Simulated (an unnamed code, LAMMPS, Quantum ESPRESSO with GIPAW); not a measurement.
# NMR parameters of a model of phosphate glass, P4K10O15

Which local units give which NMR lines? A small periodic model is made and every site computed. The system is a phosphate glass of 29 atoms, P4K10O15.

## (1) Making the glass

A disordered network takes many picoseconds of dynamics to form, which is cheap only with a classical potential.

2 P2O5 and 5 K2O are placed at random in a cube, melted at 2200 K and cooled at 100 K/ps under a pair potential with partial charges, then annealed from 600 K and put through a short minimisation. The parameters are a working set for making starting structures, not a validated force field for this composition.

glass.data reads:

```
glass

29 atoms
3 atom types

0 7.7805 xlo xhi
0 7.7805 ylo yhi
0 7.7805 zlo zhi

Masses

1 30.974 # P
2 39.098 # K
3 15.999 # O

Atoms # charge

1 1 3.0000 3.5640 6.5653 2.1294
2 1 3.0000 0.9186 0.9604 4.7148
3 1 3.0000 4.4972 6.0276 4.9639
4 1 3.0000 0.4077 0.7557 2.3864
5 2 0.6000 1.0949 1.4848 7.5482
6 2 0.6000 1.4068 3.0522 1.6837
7 2 0.6000 0.8678 6.0021 3.2739
8 2 0.6000 0.9682 5.2555 1.6644
9 2 0.6000 4.8990 5.1525 3.4284
10 2 0.6000 1.0598 4.1392 5.6714
11 2 0.6000 2.8173 3.9748 7.0363
12 2 0.6000 5.3178 7.5730 3.3889
13 2 0.6000 2.8744 0.8807 6.9497
14 2 0.6000 3.4196 4.4362 5.1143
15 3 -1.2000 3.9184 6.0827 6.7440
16 3 -1.2000 5.9917 2.7062 0.2744
17 3 -1.2000 6.6990 0.3312 4.5210
18 3 -1.2000 3.7978 2.2961 0.7949
19 3 -1.2000 3.0516 4.6071 0.9767
20 3 -1.2000 7.4300 3.0169 3.5608
21 3 -1.2000 2.1772 1.3109 2.1840
22 3 -1.2000 5.0902 4.5317 0.9509
23 3 -1.2000 0.2048 6.6068 7.1489
24 3 -1.2000 3.7671 2.2184 3.4463
25 3 -1.2000 2.2847 7.1277 4.1723
26 3 -1.2000 6.8673 5.0783 6.5780
27 3 -1.2000 7.0010 5.2424 2.6366
28 3 -1.2000 5.6612 1.7660 3.1467
29 3 -1.2000 2.6595 3.9549 2.6349
```

in.glass reads:

```
units metal
atom_style charge
boundary p p p
read_data glass.data
pair_style hybrid/overlay coul/dsf 0.25 8.0 pedone 5.5
pair_coeff * * coul/dsf
pair_coeff 1 1 pedone 0 1 1 20 # P-P
pair_coeff 1 2 pedone 0 1 1 20 # P-K
pair_coeff 1 3 pedone 0.831326 2.585833 1.80079 1 # P-O
pair_coeff 2 2 pedone 0 1 1 20 # K-K
pair_coeff 2 3 pedone 0.011612 2.062605 3.305308 5 # K-O
pair_coeff 3 3 pedone 0.042395 1.379316 3.618701 22 # O-O
neigh_modify every 1 delay 0 check yes one 4000
minimize 1e-6 1e-6 300 3000
reset_timestep 0
timestep 0.001
velocity all create 2200 145 mom yes rot yes
thermo_style custom step temp pe press vol density
thermo 5000
fix 1 all nvt temp 2200 2200 0.1
run 20000
unfix 1
timestep 0.002
thermo 791
dump 1 all custom 1900 quench.dump id type xs ys zs
dump_modify 1 sort id
fix 2 all nvt temp 2200 300 0.1
run 9500
unfix 2
undump 1
thermo 2500
fix 3 all npt temp 600 300 0.1 iso 1.0 1.0 1.0
run 15000
unfix 3
fix 4 all box/relax iso 0.0
minimize 1e-10 1e-8 2000 20000
write_dump all custom final.dump id type xs ys zs modify sort id
```

The run is started by

```
lmp -in in.glass -log none -nocite
```

Numbers of over 12 decimals in the logs are rounded to 6 here.

Output:

```text
LAMMPS
  orthogonal box = (0 0 0) to (7.7805 7.7805 7.7805)
  29 atoms
   Step          Temp          E_pair         E_mol          TotEng         Press
         0   0             -116.87692      0             -116.87692      353055.58
       177   0             -371.85133      0             -371.85133      31419.061
177 steps with 29 atoms
Minimization stats:
  Stopping criterion = linesearch alpha is zero
  Energy initial, next-to-last, final =
     -116.876924494755  -371.851333395687  -371.851333395687
   Step          Temp          PotEng         Press          Volume        Density
         0   2200          -371.85133      49475.909      471.00175      2.6612981
      5000   2778.2194     -365.69834      52987.983      471.00175      2.6612981
     10000   1720.7771     -364.35332      17666.727      471.00175      2.6612981
     15000   1981.4331     -365.5924       34980.496      471.00175      2.6612981
     20000   1756.0359     -361.95733      107990.69      471.00175      2.6612981
20000 steps with 29 atoms
   Step          Temp          PotEng         Press          Volume        Density
     20000   1756.0359     -361.95733      107990.69      471.00175      2.6612981
     20566   2468.9205     -365.64421      48164.841      471.00175      2.6612981
     21357   2146.1703     -367.96114      67772.429      471.00175      2.6612981
     22148   1916.5387     -365.29738      22859.933      471.00175      2.6612981
     22939   1598.5196     -366.30331      60756.452      471.00175      2.6612981
     23730   1286.7858     -367.05506      74514.375      471.00175      2.6612981
     24521   1183.3661     -367.32115      45227.671      471.00175      2.6612981
     25312   1330.5809     -367.83409      46242.943      471.00175      2.6612981
     26103   937.69633     -368.7767       11262.355      471.00175      2.6612981
     26894   607.19575     -369.72918     -19183.771      471.00175      2.6612981
     27685   831.32512     -370.99669      34483.011      471.00175      2.6612981
     28476   465.03201     -371.26145      9256.7662      471.00175      2.6612981
     29267   370.84337     -371.68698     -7776.5875      471.00175      2.6612981
     29500   328.63863     -371.95314      17047.512      471.00175      2.6612981
9500 steps with 29 atoms
   Step          Temp          PotEng         Press          Volume        Density
     29500   328.63863     -371.95314      17047.512      471.00175      2.6612981
     30000   834.18038     -370.59833      21579.601      576.98478      2.1724595
     32500   389.17061     -370.66696      21360.457      531.32919      2.3591327
     35000   460.26288     -371.41988     -19282.706      580.96109      2.1575904
     37500   583.86211     -371.78714     -16345.742      519.11724      2.41463
     40000   504.95942     -372.03487      7046.8892      500.78943      2.5030002
     42500   405.22423     -371.92938      16387.782      498.25904      2.5157116
     44500   302.99167     -372.1708       684.91538      498.4033       2.5149835
15000 steps with 29 atoms
WARNING: Energy due to 1 extra global DOFs will be included in minimizer energies
   Step          Temp          PotEng         Press          Volume        Density
     44500   302.99167     -372.1708       684.91538      498.4033       2.5149835
     44586   302.99167     -372.87604      2507.0381      492.76246      2.5437735
86 steps with 29 atoms
Minimization stats:
  Stopping criterion = linesearch alpha is zero
  Energy initial, next-to-last, final =
     -372.170801916474  -372.876041643898  -372.876041643898
```

## (2) Relaxing the model

NMR parameters follow bond lengths and angles closely, so the start is relaxed by DFT first. The volume is held at that of the quench.

This step: DFT, PBE, plane-wave PAW, default files, scalar-relativistic, relaxation (unnamed code).

input.yaml reads:

```yaml
crystal:
  lattice:
    - [7.8985227003, 0.0, 0.0]
    - [0.0, 7.8985227003, 0.0]
    - [0.0, 0.0, 7.8985227003]
  atoms:
    - { symbol: P, position: [0.420821, 0.329066, 0.785682] }
    - { symbol: P, position: [0.513606, 0.708969, 0.859061] }
    - { symbol: P, position: [0.904376, 0.26716, 0.086692] }
    - { symbol: P, position: [0.203278, 0.726216, 0.368436] }
    - { symbol: K, position: [0.078081, 0.619386, 0.830576] }
    - { symbol: K, position: [0.549613, 0.049976, 0.235925] }
    - { symbol: K, position: [0.22104, 0.998201, 0.043335] }
    - { symbol: K, position: [0.890765, 0.429559, 0.606974] }
    - { symbol: K, position: [0.081957, 0.99786, 0.665042] }
    - { symbol: K, position: [0.846799, 0.721245, 0.105604] }
    - { symbol: K, position: [0.688181, 0.632134, 0.441438] }
    - { symbol: K, position: [0.45187, 0.42816, 0.182009] }
    - { symbol: K, position: [0.722091, 0.063781, 0.773135] }
    - { symbol: K, position: [0.275086, 0.257332, 0.413383] }
    - { symbol: O, position: [0.789112, 0.331944, 0.22726] }
    - { symbol: O, position: [0.145308, 0.679307, 0.190889] }
    - { symbol: O, position: [0.537352, 0.738405, 0.046759] }
    - { symbol: O, position: [0.463849, 0.217221, 0.93486] }
    - { symbol: O, position: [0.234992, 0.317042, 0.741952] }
    - { symbol: O, position: [0.351687, 0.616462, 0.420192] }
    - { symbol: O, position: [0.055877, 0.700391, 0.491337] }
    - { symbol: O, position: [0.862284, 0.361974, 0.924604] }
    - { symbol: O, position: [0.875282, 0.077528, 0.058243] }
    - { symbol: O, position: [0.678706, 0.739258, 0.766757] }
    - { symbol: O, position: [0.370232, 0.816324, 0.793812] }
    - { symbol: O, position: [0.088336, 0.289285, 0.136442] }
    - { symbol: O, position: [0.52861, 0.28299, 0.634503] }
    - { symbol: O, position: [0.25039, 0.913568, 0.36808] }
    - { symbol: O, position: [0.463095, 0.517687, 0.834086] }
  symmetry: { detect: false }
kpoints:
  mp_grid: { grid: [1, 1, 1] }
scf:
  occupations: { method: fermi_dirac, width: 0.05 }
hamiltonian:
  xc: pbe
output:
  forces: true
  stress: true
relax:
  f_tol: 0.04
  max_steps: 100
  escape_saddle: false
```

The run is started by

```
dft run input.yaml --threads 4 --pin off --max-ram 8192MiB --backend cpu --events-out ev --progress --plain --runs-dir out
```

Output:

```text
Warning: output.stress: scf.convergence.dr2_threshold = 1e-7 eV (the SCF's general default) is looser than the 2.9e-9 eV advised for a printed stress (1e-10 eV for each atom of the cell: 29). What an SCF threshold leaves in a stress goes as its square root, and in the free energy as the threshold itself, and one threshold admits the most on a small cell: [figures from the program's tests cut] Every solve of this run  [...]
Engine: dft, x86_64-unknown-linux-gnu
Pseudopotentials: kind: paw
Pseudopotential: P, paw, valence charge 5, recommended cutoff 420 eV (normal), P.paw
Pseudopotential: K, paw, valence charge 9, recommended cutoff 420 eV (normal), K.paw
Pseudopotential: O, paw, valence charge 6, recommended cutoff 420 eV (normal), O.paw
Functional definition: PBE
  parameter kappa = 0.804
  parameter beta = 0.066725
  exchange = pbe_x(kappa = kappa, mu = beta*pi^2/3)
  correlation = pbe_c(beta = beta)
Crystal: 29 atoms, lattice volume = 492.762 Å³
Basis set: ecut = 420 eV, 9771 PW (Γ), exchange–correlation on 108×108×108 points (8 copies of the dense FFT grid, shifted against one another)
Bands: 129, of which v1, the nominal top of the filled ones, is band 100 counted from 1 (99 counted from 0)
Symmetry: 1 space group operations
k-points: 1
Non-local potential: P, projectors of the file, l = 0: 2, l = 1: 2, l = 2: 2
Non-local potential: K, projectors of the file, l = 0: 3, l = 1: 2, l = 2: 2
Non-local potential: O, projectors of the file, l = 0: 2, l = 1: 2, l = 2: 1
PAW form: soft (Blöchl's): semilocal exchange-correlation on the pseudo side does not see the compensation charge
PAW one-centre angular grid: P, 110 points (default); XC on 64 Gauss nodes
PAW one-centre angular grid: K, 110 points (default); XC on 64 Gauss nodes
PAW one-centre angular grid: O, 110 points (default); XC on 64 Gauss nodes
Initial density: superposition of atomic densities (neutral atoms: chi_scale 0, normalization atom), corrected by the library's trained network
Initial wavefunctions: pseudopotential atomic-orbital guess
Functional: x = pbe(κ = 0.804, μ = 0.219515), c = pbe(β = 0.066725)
SCF iter   1: F=—  HF=-26931.093313 eV  |F-HF|=—  |Δ(HF+E_count)|=         —  Δρ=2.62e-3  dr2=4.76e-2  ethr=1.77e-3  ⟨swp⟩=9.0  Hψ=692  notcnv=0  defer=19
preconditioner: auto → Resta (q_TF=auto, 2.348 Å⁻¹)  ε∞=3.2  [insulator: Δε(μ)=2.431 eV  Ē_g=15.298 eV  σ=0.050 eV  W_gap=1.00  n_scr=92 (ndim 8)  ℏωp=22.4 eV  f_vac=0.118  D(μ)=0.00/eV (n_scr^D=0)  ε∞_Penn≈3.2]
SCF iter   2: F=—  HF=-26931.085918 eV  |F-HF|=—  |Δ(HF+E_count)|=   7.39e-3  Δρ=1.28e-3  dr2=1.00e-2  ethr=2.38e-5  ⟨swp⟩=3.0  Hψ=242  notcnv=0  defer=19
SCF iter   3: F=—  HF=-26931.088204 eV  |F-HF|=—  |Δ(HF+E_count)|=   2.29e-3  Δρ=5.38e-4  dr2=3.42e-3  ethr=5.00e-6  ⟨swp⟩=2.0  Hψ=154  notcnv=0  defer=19
SCF iter   4: F=—  HF=-26931.088839 eV  |F-HF|=—  |Δ(HF+E_count)|=   6.35e-4  Δρ=2.66e-4  dr2=4.39e-4  ethr=1.71e-6  ⟨swp⟩=2.0  Hψ=196  notcnv=0  defer=19
SCF iter   5: F=—  HF=-26931.088948 eV  |F-HF|=—  |Δ(HF+E_count)|=   1.09e-4  Δρ=1.49e-4  dr2=1.06e-4  ethr=2.19e-7  ⟨swp⟩=3.0  Hψ=222  notcnv=0  defer=19
SCF iter   6: F=-26931.088988 eV  HF=-26931.088979 eV  |F-HF|=8.62e-6  |Δ(HF+E_count)|=   3.12e-5  Δρ=4.02e-5  dr2=9.06e-6  ethr=2.00e-8  ⟨swp⟩=4.0  Hψ=479  notcnv=0
SCF 1 converged in 6 iterations: F = -26931.088988 eV  dr2 = 9.06e-6
[... from here on, the SCF cycles and remarks between the steps are left out, and one step in 2 is shown ...]
relax step   1: F+E_penalty+E_count = -26931.08898767 eV  Δ(F+E_penalty+E_count) = +0.000e0 eV  max|allowed force component| = 2.655e0 eV/Å  Δτ_max = 0.0000 Å  (6 SCF iters, dr2 threshold 4.00e-5 eV, accepted)
relax step   2: F+E_penalty+E_count = -26932.73794855 eV  Δ(F+E_penalty+E_count) = -1.649e0 eV  max|allowed force component| = 1.446e0 eV/Å  Δτ_max = 0.1950 Å  (7 SCF iters, dr2 threshold 1.00e-4 eV, accepted)
[...]
relax step  30: F+E_penalty+E_count = -26936.31584532 eV  Δ(F+E_penalty+E_count) = -7.306e-3 eV  max|allowed force component| = 9.534e-2 eV/Å  Δτ_max = 0.1000 Å  (7 SCF iters, dr2 threshold 2.85e-6 eV, accepted)
relax step  32: F+E_penalty+E_count = -26936.31893527 eV  Δ(F+E_penalty+E_count) = -5.557e-4 eV  max|allowed force component| = 2.012e-2 eV/Å  Δτ_max = 0.0265 Å  (7 SCF iters, accepted)
SCF converged after 7 iterations
Free energy (F): -26936.318935 eV
Harris-Foulkes:  -26936.318935 eV  (|F-HF|=1.39e-8)
Internal energy: -26936.318935 eV  (E = F + TS)
E sigma→0 (E₀):  -26936.318935 eV
Fermi energy:    5.890075 eV
--- Per-component energies (eV) ---
  E_band       = -1236.035391
  E_kinetic    = 5537.272656
  E_local      = -13162.037899  (includes V_loc(G=0)·N_el)
  E_nonlocal   = 968.378652
  E_hartree    = 4811.095243
  E_xc         = -2733.385189
  E_vxc        = -3342.193648  (∫ρ·V_xc dr)
  E_paw        = -12470.743549  (= ΣΔE_a)
  E_vpaw       = -859.683652  (= ΣTr[D̂ρ^β])
  E_aug_tail   = 0.037127  (compensation charges beyond the density's cutoff)
  E_ewald      = -9886.935975
  E_smearing   = -0.000000  (= −TS)
  E_closure    = 0.000000  (closes the sum)
  Σ components = -26936.318935   (vs F -26936.318935, Δ=0.00e0)
--- Forces (eV/Å), atoms counted from 1 ---
  atom   1  P     -0.00095652     0.00247161    -0.00007512
  atom   2  P      0.01264841    -0.00600652     0.00658823
  atom   3  P     -0.00110936    -0.02012014    -0.00899459
  atom   4  P      0.00203501    -0.00147182    -0.00990616
  atom   5  K     -0.01911508     0.00220502     0.00973199
  atom   6  K      0.00199204    -0.00121268    -0.00331279
  atom   7  K     -0.00730132     0.00097756     0.00201583
  atom   8  K      0.00113048     0.00125727    -0.00118698
  atom   9  K     -0.00200670    -0.00461918    -0.00138844
  atom  10  K      0.01323894     0.00539502     0.00185769
  atom  11  K      0.00204673     0.00182064    -0.00542387
  atom  12  K     -0.00556019    -0.00034146    -0.00118445
  atom  13  K      0.00415855     0.00224077     0.00326372
  atom  14  K      0.00210589    -0.00228007    -0.00412772
[...]
atom  25  O      0.00470824    -0.00534922     0.00303353
  atom  26  O      0.00041814     0.00330743    -0.00122488
  atom  27  O      0.00312848    -0.00066017    -0.00905098
  atom  28  O      0.00188400    -0.00287729     0.00195545
  atom  29  O     -0.00408692     0.00840841     0.00124560
  max |Σ_I F_I| component: 6.33e-5 eV/Å
--- Stress (GPa, compression-positive) ---
        4.269662       0.560645       0.123943
        0.560641       3.851336      -1.206645
        0.123946      -1.206643       1.940797
  P = ⅓ Tr σ = 3.3539 GPa (33.539 kbar)
--- Relaxed structure (32 steps of the walk, 31 accepted, 0 SCFs on fresh bases) ---
  F+E_penalty+E_count = -26936.31893527 eV   max|allowed force component| = 2.012e-2 eV/Å
  atoms:
    - { symbol: P, position: [0.488999, 0.340851, 0.697590] }
    - { symbol: P, position: [0.543931, 0.692199, 0.909570] }
    - { symbol: P, position: [0.990762, 0.224284, 0.017732] }
    - { symbol: P, position: [0.026720, 0.807890, 0.438025] }
    - { symbol: K, position: [0.171149, 0.569701, 0.890156] }
    - { symbol: K, position: [0.732500, -0.031669, 0.169680] }
    - { symbol: K, position: [0.258659, 0.938559, 0.129630] }
    - { symbol: K, position: [0.835333, 0.548010, 0.660472] }
    - { symbol: K, position: [0.216263, 1.044285, 0.724232] }
    - { symbol: K, position: [0.840685, 0.584722, 0.152990] }
    - { symbol: K, position: [0.402240, 0.670159, 0.478382] }
    - { symbol: K, position: [0.496599, 0.332035, 0.135311] }
    - { symbol: K, position: [0.782432, 0.031337, 0.698444] }
    - { symbol: K, position: [0.075483, 0.323394, 0.407151] }
    - { symbol: O, position: [0.851473, 0.264546, 0.153638] }
    - { symbol: O, position: [0.110484, 0.696187, 0.296067] }
    - { symbol: O, position: [0.497372, 0.667571, 0.098581] }
    - { symbol: O, position: [0.505033, 0.186553, 0.811920] }
    - { symbol: O, position: [0.308652, 0.383502, 0.641393] }
    - { symbol: O, position: [0.088043, 0.743777, 0.613149] }
    - { symbol: O, position: [-0.171160, 0.791251, 0.425000] }
    - { symbol: O, position: [0.954048, 0.324257, 0.852841] }
    - { symbol: O, position: [0.989604, 0.031409, -0.022979] }
    - { symbol: O, position: [0.725053, 0.756861, 0.890981] }
    - { symbol: O, position: [0.411624, 0.791597, 0.811478] }
    - { symbol: O, position: [0.168985, 0.276057, 0.089415] }
    - { symbol: O, position: [0.611651, 0.345686, 0.546965] }
    - { symbol: O, position: [0.081554, 0.995842, 0.416863] }
    - { symbol: O, position: [0.548507, 0.497578, 0.832389] }
```

It took 52 s on 4 threads of AMD EPYC 7R43, shared host; peak memory 0.57 GiB; 2.9 min of CPU time.

The steps of the relaxation (22 of 32):

```
step  energy less that of the first step (eV)  largest force component (eV/Å)
   1                                   0.0000                          2.6553
   2                                  -1.6490                          1.4463
   4                                  -2.7089                          0.5036
   5                                  -2.8931                          0.5485
   7                                  -3.1929                          0.2721
   8                                  -3.3010                          0.2020
  10                                  -3.5004                          0.2396
  11                                  -3.5895                          0.2440
  13                                  -3.7604                          0.2302
  14                                  -3.8324                          0.1931
  16                                  -3.9826                          0.2333
  17                                  -4.0576                          0.1683
  19                                  -4.2302                          0.2843
  20                                  -4.2941                          0.3222
  22                                  -4.5068                          0.5149
  23                                  -4.6395                          0.5870
  25                                  -4.9345                          0.8916
  26                                  -5.1153                          0.5544
  28                                  -5.1821                          0.2496
  29                                  -5.2196                          0.1337
  31                                  -5.2294                          0.0435
  32                                  -5.2299                          0.0201
```

Relaxation step 28 was tried and not accepted.

The atoms that moved most (Å):

```
atom      dx      dy      dz  length
 O20  -2.082   1.006   1.524   2.770
 K11  -2.259   0.300   0.292   2.297
 O21  -1.793   0.718  -0.524   2.001
  K6   1.445  -0.645  -0.523   1.666
 K14  -1.577   0.522  -0.049   1.661
  P4  -1.395   0.645   0.550   1.632
 O28  -1.334   0.650   0.385   1.533
  K9   1.061   0.367   0.468   1.216
```

The relaxed structure:

```
P K O
1.0
     7.89852    0.00000    0.00000
     0.00000    7.89852    0.00000
     0.00000    0.00000    7.89852
P K O
4 10 15
Direct
  0.48900 0.34085 0.69759
  0.54393 0.69220 0.90957
  0.99076 0.22428 0.01773
  0.02672 0.80789 0.43802
  0.17115 0.56970 0.89016
  0.73250 0.96833 0.16968
  0.25866 0.93856 0.12963
  0.83533 0.54801 0.66047
  0.21626 0.04428 0.72423
  0.84068 0.58472 0.15299
  0.40224 0.67016 0.47838
  0.49660 0.33204 0.13531
  0.78243 0.03134 0.69844
  0.07548 0.32339 0.40715
  0.85147 0.26455 0.15364
  0.11048 0.69619 0.29607
  0.49737 0.66757 0.09858
  0.50503 0.18655 0.81192
  0.30865 0.38350 0.64139
  0.08804 0.74378 0.61315
  0.82884 0.79125 0.42500
  0.95405 0.32426 0.85284
  0.98960 0.03141 0.97702
  0.72505 0.75686 0.89098
  0.41162 0.79160 0.81148
  0.16898 0.27606 0.08942
  0.61165 0.34569 0.54697
  0.08155 0.99584 0.41686
  0.54851 0.49758 0.83239
```

(Continued in part 2 of 3.)

[Banner, clock, file and message-heading lines were taken out of the pw.x and gipaw.x logs.]

[Logs are printed without paths, hosts, clocks, repeated set-up lines and the standing remarks that a program may print on its own settings, such as how far it seeks lower states.]

[Hosts, paths, dates, database ids (printed as entryN), source tags and the programs' standing remarks are cut or masked in the printed files.]

[Where a shifted k mesh is named, it is that of the shielding runs; field gradients and relaxations by the unnamed code can have run on the unshifted mesh.]

[This study's Quantum ESPRESSO runs used a patched development version (8.0dev).]
